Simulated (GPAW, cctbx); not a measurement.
# CdTe under hydrostatic strain (HSE06): the 111 structure factor

Question: how do the X-ray and electron structure factors of 111 follow the lattice constant, and does the bonding part keep its size?

CdTe (F-43m, 8 atoms in the cube) is run at 7 fixed lattice constants; settings at the smallest: HSE06, 500 eV, 4×4×4 k-points, Fermi–Dirac width 0.02 eV. All densities: GPAW, HSE06, all-electron density rebuilt from PAW with PBE cores, static atoms, no spin–orbit coupling; “free” means superposed spherical PBE atoms. The hybrid runs use crystal symmetry and one coarse mesh, with no separate check of either. F and V are absolute values.

```csv
a (Å),d (Å),F free (e),F crystal (e),ΔF (e),V free (V),V crystal (V),Δρ at the bond midpoint (e/Å³)
6.3648,3.6747,250.69,250.94,+0.25,7.781,7.715,+0.07
6.4642,3.7321,251.44,251.67,+0.23,7.484,7.423,+0.07
6.5504,3.7819,252.07,252.29,+0.21,7.238,7.183,+0.07
6.6300,3.8278,252.64,252.84,+0.20,7.020,6.969,+0.06
6.7162,3.8776,253.24,253.42,+0.18,6.794,6.747,+0.06
6.8952,3.9809,254.43,254.57,+0.14,6.353,6.316,+0.06
```

**Problem.** Fit |V(111)| of the crystal against a and predict it at a = 6.8024 Å.

Take x = a − 6.6. Least squares by hand for |V| = A + B·x, n = 6: Σx = 0.02080, Σy = 42.3530, Σx² = 0.177766, Σxy = -0.3213. B = (nΣxy − ΣxΣy)/(nΣx² − (Σx)²) = -2.6346, A = (Σy − BΣx)/n = 7.0680. Residuals: +0.027, -0.003, -0.016, -0.020, -0.015, +0.026 V.

At x = 0.2024 the line gives 6.535 V.

A parabola through the same points has an x² coefficient of +0.6605 (r.m.s. residual 0.001, against 0.020 for the line) and gives 6.534 V.

The withheld run gives 6.535 V: the line misses by 0.000 and the parabola by -0.001 V, on a range of 1.399 V across the series. The line's close hit is chance: its residuals are curved and cross zero near this point. Its full row: a (Å) 6.8024, d (Å) 3.9274, F free (e) 253.82, F crystal (e) 253.98, ΔF (e) +0.16, V free (V) 6.577, V crystal (V) 6.535, Δρ at the bond midpoint (e/Å³) +0.06.

|V| falls by 0.175 V, or 2.5 %, for each per cent of expansion. The bonding part ΔF goes from +0.25 e at the smallest cell to +0.14 e at the largest, so it shrinks as the cell expands. In V it is worth -0.8 to -0.6 %.

Wall times in the study that this comes from, which may hold more runs than are used here (CdTe), on shared hosts:

| program | run | level | atoms | k-mesh | cutoff | hardware | runs | wall time |
| --- | --- | --- | --- | --- | --- | --- | --- | --- |
| GPAW | SCF and density | HSE06 | 2 | 4×4×4 | 500 eV | 4 MPI ranks of Arm Neoverse N1 | 4 | 19 to 24 min each |
| cctbx | structure factors | – | – | – | – | 1 thread of Arm Neoverse N1 | 4 | 0.45 to 0.95 s each |
| GPAW | SCF and density | HSE06 | 2 | 4×4×4 | 500 eV | 4 MPI ranks of Arm Neoverse V1 | 1 | 11 min |
| cctbx | structure factors | – | – | – | – | 1 thread of Arm Neoverse V1 | 1 | 0.33 s |
| GPAW | SCF and density | HSE06 | 2 | 4×4×4 | 500 eV | 4 MPI ranks of AMD EPYC 9B45 (Zen 5) | 1 | 3.6 min |
| cctbx | structure factors | – | – | – | – | 1 thread of AMD EPYC 9B45 (Zen 5) | 1 | 0.16 s |
| GPAW | SCF and density | HSE06 | 2 | 4×4×4 | 500 eV | 4 MPI ranks of Arm Neoverse V2 | 1 | 16 min |
| cctbx | structure factors | – | – | – | – | 1 thread of Arm Neoverse V2 | 1 | 0.3 s |

Each time is that of one step. Some steps read the files of earlier runs, which need not all be listed here.

[Logs are printed without paths, hosts, clocks, repeated set-up lines and the standing remarks that a program may print on its own settings, such as how far it seeks lower states.]
